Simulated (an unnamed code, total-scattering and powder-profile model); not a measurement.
## Local structure from G(r)

The sample is crystalline NaMg4As3. G(r) = 4πr[ρ(r) − ρ₀] is calculated in real space: each pair gives a Gaussian of variance (Ui + Uj)(1 − δ₂/r² + Qbroad²r²) and weight bi bj/⟨b⟩², damped by exp(−(Qdamp r)²/2) and cut at Qmax. Settings: X-ray weights (bi = Z), Uiso As 0.0088, Mg 0.0116, Na 0.0128 Å², Qmax 24 Å⁻¹, Qdamp 0.045 Å⁻¹, Qbroad 0.01 Å⁻¹, δ₂ 1 Å², r up to 15.0 Å.

r (Å), G (Å⁻²) and a bar:
```
     1.00      -0.53 #######
     1.20      -0.63 #######
     1.40      -0.74 #######
     1.60      -0.85 ######
     1.80      -0.95 ######
     2.00      -1.05 #####
     2.20      -1.14 #####
     2.40      -0.49 ########
     2.60       1.59 ###############
     2.80       0.92 #############
     3.00      -0.30 ########
     3.20       0.55 ###########
     3.40      -0.51 #######
     3.60      -1.41 ####
     3.80      -1.90 ##
     4.00      -2.03 ##
     4.20      -0.44 ########
     4.40       5.66 ##############################
     4.60       3.03 ####################
     4.80      -1.50 ####
     5.00      -0.16 #########
     5.20       1.30 ##############
     5.40       1.28 ##############
     5.60      -0.57 #######
     5.80      -2.56 
     6.00      -2.09 ##
     6.20       0.63 ############
     6.40      -0.05 #########
     6.60      -1.62 ###
     6.80       0.52 ###########
     7.00       0.45 ###########
     7.20      -1.57 ####
     7.40      -1.59 ####
     7.60       3.33 #####################
     7.80       2.84 ####################
     8.20      -0.15 #########
     8.40      -1.25 #####
     8.60      -0.26 ########
     8.80       2.48 ##################
     9.00      -0.34 ########
     9.20       0.29 ##########
     9.40       0.25 ##########
     9.60      -1.80 ###
     9.80      -0.60 #######
    10.00       1.05 #############
    10.20      -0.68 #######
    10.40      -1.11 #####
    10.60      -1.53 ####
    10.80      -0.20 #########
    11.00      -0.49 ########
    11.20      -0.31 ########
    11.40       0.24 ##########
    11.60       4.56 ##########################
    11.80       2.71 ###################
    12.00      -0.19 #########
    12.20      -0.76 #######
    12.40      -1.33 ####
    12.60      -1.69 ###
    12.80      -1.68 ###
    13.00      -0.44 ########
    13.20       1.24 ##############
    13.40       0.90 #############
    13.60      -0.12 #########
    13.80       0.31 ##########
    14.00       1.69 ###############
    14.20      -0.92 ######
    14.40      -1.12 #####
    14.60      -0.31 ########
    14.80      -1.39 ####
    15.00      -1.43 ####
```

Q: Which pairs make the first peaks, at what distances and how many?

| maximum (Å) | G (Å⁻²) | heaviest pairs near it |
| --- | --- | --- |
| 2.66 | 1.8 | As–Mg 2.583 to 2.785 Å, 4.7 per As on average |
| 3.20 | 0.6 | As–Na 3.185 Å, 2 per As on average; Mg–Mg 3.270 Å, 3 per Mg on average; As–Mg 3.171 Å, 0.7 per As on average |

Weights bi bj/⟨b⟩² an atom pair: As–As 2.79, As–Mg 1.02, As–Na 0.93, Mg–Mg 0.37, Mg–Na 0.34, Na–Na 0.31.

Some elements scatter nearly alike (Mg and Na), so their split among the neighbours comes from the model, not from G(r).

Below the shortest distance G follows −4πρ₀r with ρ₀ = 0.0422 Å⁻³, a slope of -0.530 Å⁻³. The cut at Qmax adds ripples of period 2π/Qmax = 0.26 Å.

The structure:

Space group R-3m (no. 166), a = 4.4154 Å, c = 33.6873 Å.

| site | atom | x | y | z |
| --- | --- | --- | --- | --- |
| 3a | As | 0 | 0 | 0 |
| 6c | As | 0 | 0 | 0.7766 |
| 6c | Mg | 0 | 0 | 0.7000 |
| 6c | Mg | 0 | 0 | 0.9059 |
| 3b | Na | 2/3 | 1/3 | 5/6 |

The structure is made up (other elements in a known structure type) and was relaxed with DFT (PBE) in that symmetry; it need not be stable.

Run time: 43 s on 4 threads of Arm Neoverse V1, shared host (unnamed code, cell relaxation, PBE, NaMg4As3, 8 atoms, k-mesh 7×7×7, cutoff 420 eV).

[Logs are printed without paths, hosts, clocks, repeated set-up lines and the standing remarks that a program may print on its own settings, such as how far it seeks lower states.]

[A formula made up here can match a known compound.]
